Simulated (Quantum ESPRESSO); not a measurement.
# CH2 on Zr(0001), fcc start, 2x2 cell: photoemission fingerprints, part 3 of 8

Wanted: core-level shifts and unfolded surface bands for CH2 on Zr(0001), fcc start, 2x2 cell.

Quantum ESPRESSO 7.5; DFT, PBE, plane waves, ultrasoft GBRV pseudopotentials, scalar-relativistic.

So far, work function, upper face (eV): step 2 (the clean face: planar potential) 4.16.

## Step 5: Self-consistent run

First the self-consistent run; potential, DOS and bands follow from it in later steps.

scf.in

```
&control
  calculation = 'scf'
  prefix = 'pes'
  outdir = './tmp'
  pseudo_dir = './pp'
  tprnfor = .true.
  tefield = .true.
  dipfield = .true.
/
&system
  ibrav = 0
  nat = 19
  ntyp = 3
  ecutwfc = 40.0
  ecutrho = 200.0
  occupations = 'smearing'
  nbnd = 124
  smearing = 'fd'
  degauss = 0.00367
  edir = 3
  emaxpos = 0.98
  eopreg = 0.04
  eamp = 0.0
/
&electrons
  conv_thr = 1.1e-07
  mixing_beta = 0.3
  electron_maxstep = 120
  mixing_mode = 'local-TF'
/
ATOMIC_SPECIES
H 1.0080 h_pbe_v1.4.uspp.F.UPF
C 12.0110 c_pbe_v1.2.uspp.F.UPF
Zr 91.2240 zr_pbe_v1.uspp.F.UPF
CELL_PARAMETERS angstrom
 6.460000090 0.000000000 0.000000000
 3.230000050 5.594521580 0.000000000
 0.000000000 0.000000000 24.525002750
ATOMIC_POSITIONS crystal
H 0.305646680 0.169283660 0.698796760
H 0.027334410 0.169739650 0.698938610
C 0.176375650 0.149301050 0.671649000
Zr 0.001625400 -0.002717400 0.619157260
Zr 0.502271880 -0.003026230 0.618968710
Zr -0.006444370 0.513178210 0.617316830
Zr 0.499547160 0.501178920 0.617011830
Zr 0.834123710 0.332928200 0.519464500
Zr 0.332814920 0.333007480 0.519411740
Zr 0.831835550 0.836654450 0.516527830
Zr 0.332763410 0.834293210 0.519001320
Zr 0.000000000 0.000000000 0.411213050
Zr 0.500000000 0.000000000 0.411213050
Zr 0.000000000 0.500000000 0.411213050
Zr 0.500000000 0.500000000 0.411213050
Zr 0.833333330 0.333333330 0.305810400
Zr 0.333333330 0.333333330 0.305810400
Zr 0.833333330 0.833333330 0.305810400
Zr 0.333333330 0.833333330 0.305810400
K_POINTS automatic
6 6 1 0 0 0
```

Started as:

```bash
$ OMP_NUM_THREADS=1 mpirun -n 8 pw.x -nk 4 -in scf.in > scf.out
```

Log:

```text
[banner, memory and clock lines left out]
Program PWSCF v.7.5 starts

          URL

     Presently no symmetry can be used with electric field

     bravais-lattice index     =            0
     lattice parameter (alat)  =      12.2076  a.u.
     unit-cell volume          =    5981.3765 (a.u.)^3
     number of atoms/cell      =           19
     number of atomic types    =            3
     number of electrons       =       198.00
     number of Kohn-Sham states=          124
     kinetic-energy cutoff     =      40.0000  Ry
     charge density cutoff     =     200.0000  Ry
     scf convergence threshold =      1.1E-07
     mixing beta               =       0.3000
     number of iterations used =            8  local-TF  mixing
     Exchange-correlation= SLA  PW   PBE  PBE
                           (   1   4   3   4   0   0   0)

     celldm(1)=  12.207631  celldm(2)=   0.000000  celldm(3)=   0.000000
     celldm(4)=   0.000000  celldm(5)=   0.000000  celldm(6)=   0.000000

     crystal axes: (cart. coord. in units of alat)
               a(1) = (   1.000000   0.000000   0.000000 )
               a(2) = (   0.500000   0.866025   0.000000 )
               a(3) = (   0.000000   0.000000   3.796440 )

     reciprocal axes: (cart. coord. in units 2 pi/alat)
               b(1) = (  1.000000 -0.577351  0.000000 )
               b(2) = (  0.000000  1.154701  0.000000 )
               b(3) = (  0.000000  0.000000  0.263405 )

     PseudoPot. # 1 for H  read from file:
     ./pp/h_pbe_v1.4.uspp.F.UPF
     Pseudo is Ultrasoft, Zval =  1.0
     Generated by new atomic code, or converted to UPF format
     Using radial grid of  615 points,  2 beta functions with:
                l(1) =   0
                l(2) =   0
     Q(r) pseudized with  8 coefficients,  rinner =    0.700

     PseudoPot. # 2 for C  read from file:
     ./pp/c_pbe_v1.2.uspp.F.UPF
     Pseudo is Ultrasoft + core correction, Zval =  4.0
     Generated by new atomic code, or converted to UPF format
     Using radial grid of  721 points,  4 beta functions with:
                l(1) =   0
                l(2) =   0
                l(3) =   1
                l(4) =   1
     Q(r) pseudized with  8 coefficients,  rinner =    1.100   1.100   1.100

     PseudoPot. # 3 for Zr read from file:
     ./pp/zr_pbe_v1.uspp.F.UPF
     Pseudo is Ultrasoft + core correction, Zval = 12.0
     Generated by new atomic code, or converted to UPF format
     Using radial grid of  887 points,  6 beta functions with:
                l(1) =   0
                l(2) =   0
                l(3) =   1
                l(4) =   1
                l(5) =   2
                l(6) =   2
     Q(r) pseudized with  6 coefficients,  rinner =    1.200   1.200   1.200
                                                       1.200   1.200

     atomic species   valence    mass     pseudopotential
     H                 1.00     1.00800     H ( 1.00)
     C                 4.00    12.01100     C ( 1.00)
     Zr               12.00    91.22400     Zr( 1.00)

     No symmetry found

   Cartesian axes

     site n.     atom                  positions (alat units)
         1        H      tau(   1) = (   0.3902885   0.1466039   2.6529400  )
         2        H      tau(   2) = (   0.1122042   0.1469988   2.6534785  )
         3        C      tau(   3) = (   0.2510262   0.1292984   2.5498751  )
         4        Zr     tau(   4) = (   0.0002667  -0.0023533   2.3505934  )
         5        Zr     tau(   5) = (   0.5007588  -0.0026208   2.3498776  )
         6        Zr     tau(   6) = (   0.2501447   0.4444252   2.3436063  )
         7        Zr     tau(   7) = (   0.7501366   0.4340335   2.3424484  )
         8        Zr     tau(   8) = (   1.0005878   0.2883241   1.9721158  )
         9        Zr     tau(   9) = (   0.4993187   0.2883928   1.9719155  )
        10        Zr     tau(  10) = (   1.2501628   0.7245637   1.9609669  )
        11        Zr     tau(  11) = (   0.7499100   0.7225188   1.9703574  )
        12        Zr     tau(  12) = (   0.0000000   0.0000000   1.5611457  )
        13        Zr     tau(  13) = (   0.5000000   0.0000000   1.5611457  )
        14        Zr     tau(  14) = (   0.2500000   0.4330125   1.5611457  )
        15        Zr     tau(  15) = (   0.7500000   0.4330125   1.5611457  )
        16        Zr     tau(  16) = (   1.0000000   0.2886750   1.1609908  )
        17        Zr     tau(  17) = (   0.5000000   0.2886750   1.1609908  )
        18        Zr     tau(  18) = (   1.2500000   0.7216875   1.1609908  )
        19        Zr     tau(  19) = (   0.7500000   0.7216875   1.1609908  )

     number of k points=    20  Fermi-Dirac smearing, width (Ry)=  0.0037
                       cart. coord. in units 2pi/alat
        k(    1) = (   0.0000000   0.0000000   0.0000000), wk =   0.0555556
        k(    2) = (   0.0000000   0.1924502   0.0000000), wk =   0.1111111
        k(    3) = (   0.0000000   0.3849004   0.0000000), wk =   0.1111111
        k(    4) = (   0.0000000  -0.5773505   0.0000000), wk =   0.0555556
        k(    5) = (   0.1666667  -0.0962251   0.0000000), wk =   0.1111111
        k(    6) = (   0.1666667   0.0962251   0.0000000), wk =   0.1111111
        k(    7) = (   0.1666667   0.2886753   0.0000000), wk =   0.1111111
        k(    8) = (   0.1666667  -0.6735756   0.0000000), wk =   0.1111111
        k(    9) = (   0.1666667  -0.4811254   0.0000000), wk =   0.1111111
        k(   10) = (   0.1666667  -0.2886753   0.0000000), wk =   0.1111111
        k(   11) = (   0.3333333  -0.1924502   0.0000000), wk =   0.1111111
        k(   12) = (   0.3333333  -0.0000000   0.0000000), wk =   0.1111111
        k(   13) = (   0.3333333   0.1924502   0.0000000), wk =   0.1111111
        k(   14) = (   0.3333333  -0.7698007   0.0000000), wk =   0.1111111
        k(   15) = (   0.3333333  -0.5773505   0.0000000), wk =   0.1111111
        k(   16) = (   0.3333333  -0.3849004   0.0000000), wk =   0.1111111
        k(   17) = (  -0.5000000   0.2886753   0.0000000), wk =   0.0555556
        k(   18) = (  -0.5000000   0.4811254   0.0000000), wk =   0.1111111
        k(   19) = (  -0.5000000   0.6735756   0.0000000), wk =   0.1111111
        k(   20) = (  -0.5000000  -0.2886753   0.0000000), wk =   0.0555556

     Dense  grid:   285725 G-vectors     FFT dimensions: (  60,  60, 216)

     Smooth grid:   204673 G-vectors     FFT dimensions: (  50,  50, 192)

     Check: negative core charge=   -0.000001

     Initial potential from superposition of free atoms

     starting charge     197.9656, renormalised to     198.0000

[...]
Total length         44.4917 bohr

     total energy              =   -1599.80622530 Ry
     estimated scf accuracy    <       0.00000422 Ry

     iteration # 26     ecut=    40.00 Ry     beta= 0.30
     Davidson diagonalization with overlap
     ethr =  9.85E-10,  avg # of iterations =  2.0

     negative rho (up, down):  9.683E-01 0.000E+00

     Adding external electric field

     Computed dipole along edir(3) :
        Dipole                0.1745 Ry au,          0.4435 Debye
        Dipole field          0.0004 Ry au,

        Potential amp.       -0.0326 Ry
        Total length         44.4917 bohr

     total energy              =   -1599.80622537 Ry
     estimated scf accuracy    <       0.00000026 Ry

     iteration # 27     ecut=    40.00 Ry     beta= 0.30
     Davidson diagonalization with overlap
     ethr =  1.33E-10,  avg # of iterations =  3.2

     negative rho (up, down):  9.683E-01 0.000E+00

     Adding external electric field

     Computed dipole along edir(3) :
        Dipole                0.1720 Ry au,          0.4373 Debye
        Dipole field          0.0004 Ry au,

        Potential amp.       -0.0322 Ry
        Total length         44.4917 bohr

     End of self-consistent calculation

          k = 0.0000 0.0000 0.0000 ( 25605 PWs)   bands (ev):

   -45.1501 -45.0661 -45.0634 -45.0607 -45.0175 -44.8991 -44.8526 -44.8113
   -44.8054 -44.7247 -44.7186 -44.7167 -44.6515 -44.5907 -44.5905 -44.5398
   -23.4737 -23.4691 -23.4662 -23.4250 -23.3871 -23.3823 -23.3517 -23.3474
   -23.3178 -23.3145 -23.2991 -23.2518 -23.2017 -23.1948 -23.0493 -23.0408
   -23.0403 -22.9388 -22.9384 -22.9342 -22.9095 -22.9080 -22.8804 -22.8492
   -22.8176 -22.7947 -22.7739 -22.7736 -22.7698 -22.6932 -22.6791 -22.6782
   -22.6407 -22.6372 -22.6286 -22.5929 -22.5893 -22.5575 -22.5566 -22.5239
   -22.4769 -22.4766 -22.4642 -22.4625 -22.4590 -22.4494 -22.3242 -22.3202
    -8.7390  -3.1369  -1.3621  -0.8771  -0.1830   0.5867   0.6950   0.9649
     1.1806   1.1850   1.2040   1.3062   1.3360   1.3696   1.4940   1.5307
     1.5678   1.7251   1.9975   2.1468   2.2899   2.3191   2.5868   2.7277
     2.7743   3.0552   3.2076   3.3228   3.4533   3.7857   3.9851   4.0797
     4.2145   4.2574   4.4478   4.5755   4.5848   4.6868   4.7321   4.7553
     4.7639   4.7661   4.7964   4.8131   4.8235   4.8888   4.9778   5.0546
     5.2206   5.2225   5.2286   5.2495   5.3273   5.3501   5.4542   5.4772
     5.5410   5.6059   5.6961   5.7113

          k = 0.0000 0.1925 0.0000 ( 25569 PWs)   bands (ev):

   -45.1444 -45.0692 -45.0661 -45.0608 -45.0146 -44.8996 -44.8526 -44.8130
[...]
5.4392   5.5120   5.5939   5.6250

          k = 0.0000 0.3849 0.0000 ( 25521 PWs)   bands (ev):

[...]
5.4840   5.4846   5.5358   5.6565

          k = 0.0000-0.5774 0.0000 ( 25570 PWs)   bands (ev):

[...]
5.3923   5.5898   5.6321   5.8285

          k = 0.1667-0.0962 0.0000 ( 25569 PWs)   bands (ev):

[...]
5.4359   5.5021   5.5596   5.6619

          k = 0.1667 0.0962 0.0000 ( 25569 PWs)   bands (ev):

[...]
5.4369   5.4997   5.5599   5.6624

          k = 0.1667 0.2887 0.0000 ( 25550 PWs)   bands (ev):

[...]
5.3657   5.4987   5.5149   5.6268

          k = 0.1667-0.6736 0.0000 ( 25550 PWs)   bands (ev):

[...]
5.5244   5.5942   5.6405   5.7407

          k = 0.1667-0.4811 0.0000 ( 25550 PWs)   bands (ev):

[...]
5.5247   5.5933   5.6403   5.7401

          k = 0.1667-0.2887 0.0000 ( 25550 PWs)   bands (ev):

[...]
5.3653   5.4995   5.5142   5.6271

          k = 0.3333-0.1925 0.0000 ( 25521 PWs)   bands (ev):

[...]
5.4704   5.4925   5.5049   5.5666

          k = 0.3333-0.0000 0.0000 ( 25550 PWs)   bands (ev):

[...]
5.3800   5.4336   5.5116   5.6182

          k = 0.3333 0.1925 0.0000 ( 25521 PWs)   bands (ev):

[...]
5.4702   5.4928   5.5039   5.5661

          k = 0.3333-0.7698 0.0000 ( 25550 PWs)   bands (ev):

[...]
5.5249   5.6051   5.6417   5.8051

          k = 0.3333-0.5774 0.0000 ( 25572 PWs)   bands (ev):

[...]
5.5341   5.7384   5.7503   5.7697

          k = 0.3333-0.3849 0.0000 ( 25550 PWs)   bands (ev):

[...]
5.5250   5.6037   5.6415   5.8040

          k =-0.5000 0.2887 0.0000 ( 25570 PWs)   bands (ev):

[...]
5.4354   5.5998   5.7141   5.8380

          k =-0.5000 0.4811 0.0000 ( 25550 PWs)   bands (ev):

[...]
5.5114   5.5938   5.6390   5.7793

          k =-0.5000 0.6736 0.0000 ( 25550 PWs)   bands (ev):

[...]
5.5112   5.5943   5.6393   5.7796

          k =-0.5000-0.2887 0.0000 ( 25570 PWs)   bands (ev):

[...]
-22.5517 -22.5435 -22.5235 -22.5126 -22.4788 -22.4455 -22.4093 -22.3744
    -8.7143  -3.1733  -0.5211   0.1503   0.1975   0.7814   0.9604   1.2042
     1.7154   1.8422   1.8830   1.9070   1.9762   1.9962   2.0333   2.0875
     2.1166   2.2931   2.6620   2.7025   2.8574   2.8666   2.8973   2.9391
     2.9978   3.1148   3.2153   3.2616   3.2669   3.2938   3.3212   3.4303
     3.5826   3.5987   3.7165   3.7337   3.8134   3.8909   3.9298   4.0874
     4.1358   4.1421   4.2088   4.2791   4.3360   4.5518   4.6412   4.6722
     4.6942   4.7614   4.9515   4.9958   5.1567   5.2462   5.3118   5.3445
     5.4351   5.5999   5.7134   5.8372

     the Fermi energy is     3.9056 ev

!    total energy              =   -1599.80622532 Ry
     estimated scf accuracy    <       0.00000004 Ry
     smearing contrib. (-TS)   =      -0.01585271 Ry
     internal energy E=F+TS    =   -1599.79037260 Ry

     The total energy is F=E-TS. E is the sum of the following terms:
     one-electron contribution =  -10106.09869054 Ry
     hartree contribution      =    5057.07956243 Ry
     xc contribution           =    -288.80074881 Ry
     ewald contribution        =    3738.02944213 Ry
     electric field correction =       0.00006219 Ry

     convergence has been achieved in  27 iterations

     negative rho (up, down):  9.683E-01 0.000E+00

     Forces acting on atoms (cartesian axes, Ry/au):

     atom    1 type  1   force =    -0.00339709   -0.00131203    0.00609246
     atom    2 type  1   force =     0.00349082   -0.00134796    0.00601533
     atom    3 type  2   force =    -0.00037411   -0.00010834    0.00310385
     atom    4 type  3   force =     0.00416729    0.00447950    0.00555673
     atom    5 type  3   force =    -0.00457545    0.00494074    0.00592137
     atom    6 type  3   force =     0.00038915   -0.01230118    0.00208871
     atom    7 type  3   force =     0.00002657    0.00002386   -0.00044438
     atom    8 type  3   force =     0.00136316    0.00067312   -0.00390558
     atom    9 type  3   force =    -0.00134827    0.00063373   -0.00394430
     atom   10 type  3   force =     0.00014218    0.00368358   -0.00218008
     atom   11 type  3   force =     0.00003995    0.00105100   -0.00459471
     atom   12 type  3   force =     0.00111814    0.00091437   -0.02427596
     atom   13 type  3   force =    -0.00104563    0.00087721   -0.02443179
     atom   14 type  3   force =    -0.00000601   -0.00180353   -0.02521900
     atom   15 type  3   force =     0.00002750   -0.00070145   -0.02107518
     atom   16 type  3   force =     0.00005775    0.00071802    0.02081269
     atom   17 type  3   force =    -0.00005812    0.00072332    0.02081367
     atom   18 type  3   force =    -0.00000865   -0.00064296    0.01954015
     atom   19 type  3   force =    -0.00000918   -0.00050102    0.02012601

     Total force =     0.066483     Total SCF correction =     0.001208

     XML data file, charge density, pseudopotentials, collected wavefunctions

                                        0.00s GPU  (     489 calls)
```

It took 9.6 min on 8 MPI ranks of Arm Neoverse V2, shared host.

This step gave:

```
free energy  : -21766.4726 eV
Fermi energy : 3.906 eV
```

## Step 6: Planar potential and vacuum level

pp.x writes the bare plus Hartree potential and average.x takes its planar mean, whose flat part in the vacuum is the vacuum level.

pp.in

```
&inputpp
  prefix = 'pes'
  outdir = './tmp'
  filplot = 'v.dat'
  plot_num = 11
/
```

average.in

```
1
v.dat
1.0
400
3
3.779
```

Started as:

```bash
$ OMP_NUM_THREADS=1 pp.x -in pp.in > pp.out
$ OMP_NUM_THREADS=1 average.x < average.in > average.out
```

Log:

```text
[banner, memory and clock lines left out]
Program POST-PROC v.7.5 starts

          URL

     ./tmp/pes.save/

     IMPORTANT: XC functional enforced from input :
     Exchange-correlation= PBE
                           (   1   4   3   4   0   0   0)
     Any further DFT definition will be discarded
     Please, verify this is what you really want

     G-vector sticks info

     Check: negative core charge=   -0.000001

     negative rho (up, down):  9.683E-01 0.000E+00

     Adding external electric field

     Computed dipole along edir(3) :
        Dipole                0.1720 Ry au,          0.4373 Debye
        Dipole field          0.0004 Ry au,

        Potential amp.       -0.0322 Ry
        Total length         44.4917 bohr

     Calling punch_plot, plot_num =  11

     Adding external electric field

     Computed dipole along edir(3) :
        Dipole                0.1720 Ry au,          0.4373 Debye
        Dipole field          0.0004 Ry au,

        Potential amp.       -0.0322 Ry
        Total length         44.4917 bohr

     Writing data to file  v.dat
     Message from routine chdens:
     namelist plot not found or invalid, exiting
```

The job ended after 3.4 s (1 MPI rank).

Numbers from this step:

```yaml
work_function_upper_face: 3.724 eV
work_function_lower_face: 4.179 eV
```

From the Fermi level. The planar mean, electrostatic potential by z:

z (Å), planar mean, electrostatic potential (eV) and a bar from the least value:
```
      0.0        4.0 ##############################
      0.5        4.2 ##############################
      1.0        4.2 ##############################
      1.5        4.2 ##############################
      2.0        4.2 ##############################
      2.5        4.2 ##############################
      3.0        4.2 ##############################
      3.5        4.2 ##############################
      4.0        4.1 ##############################
      4.5        4.1 ##############################
      5.0        3.9 ##############################
      5.5        3.4 #############################
      6.0        2.0 ############################
      6.5       -1.8 ########################
      7.0      -14.0 ############
      7.5      -26.8 
      8.0      -13.5 #############
      8.5       -1.5 #########################
      9.0       -0.7 #########################
      9.5      -10.3 ################
     10.0      -26.1 #
     10.5      -16.8 ##########
     11.0       -2.5 #######################
     11.5       -0.1 ##########################
     12.0       -6.4 ####################
     12.5      -23.3 ###
     13.0      -21.4 #####
     13.5       -4.8 #####################
     14.0       -1.0 #########################
     14.5       -8.0 ##################
     15.0      -24.8 ##
     15.5      -19.7 #######
     16.0       -4.8 #####################
     16.5       -1.3 #########################
     17.0        1.1 ###########################
     17.5        2.7 #############################
     18.0        3.5 #############################
     18.5        3.7 ##############################
     19.0        3.7 ##############################
     19.5        3.7 ##############################
     20.0        3.7 ##############################
     20.5        3.7 ##############################
     21.0        3.7 ##############################
     21.5        3.7 ##############################
     22.0        3.7 ##############################
     22.5        3.7 ##############################
     23.0        3.7 ##############################
     23.5        3.7 ##############################
     24.0        3.7 ##############################
```

[end of part 3 of 8]

[Logs are printed without paths, hosts, clocks, repeated set-up lines and the standing remarks that a program may print on its own settings, such as how far it seeks lower states.]

[Hosts, paths, dates, database ids (printed as entryN), source tags and the programs' standing remarks are cut or masked in the printed files.]

[Maps of the electrostatic potential energy from the unnamed code leave out the sawtooth potential of an applied field or a dipole correction, so their vacuum need not be flat; work functions include it.]
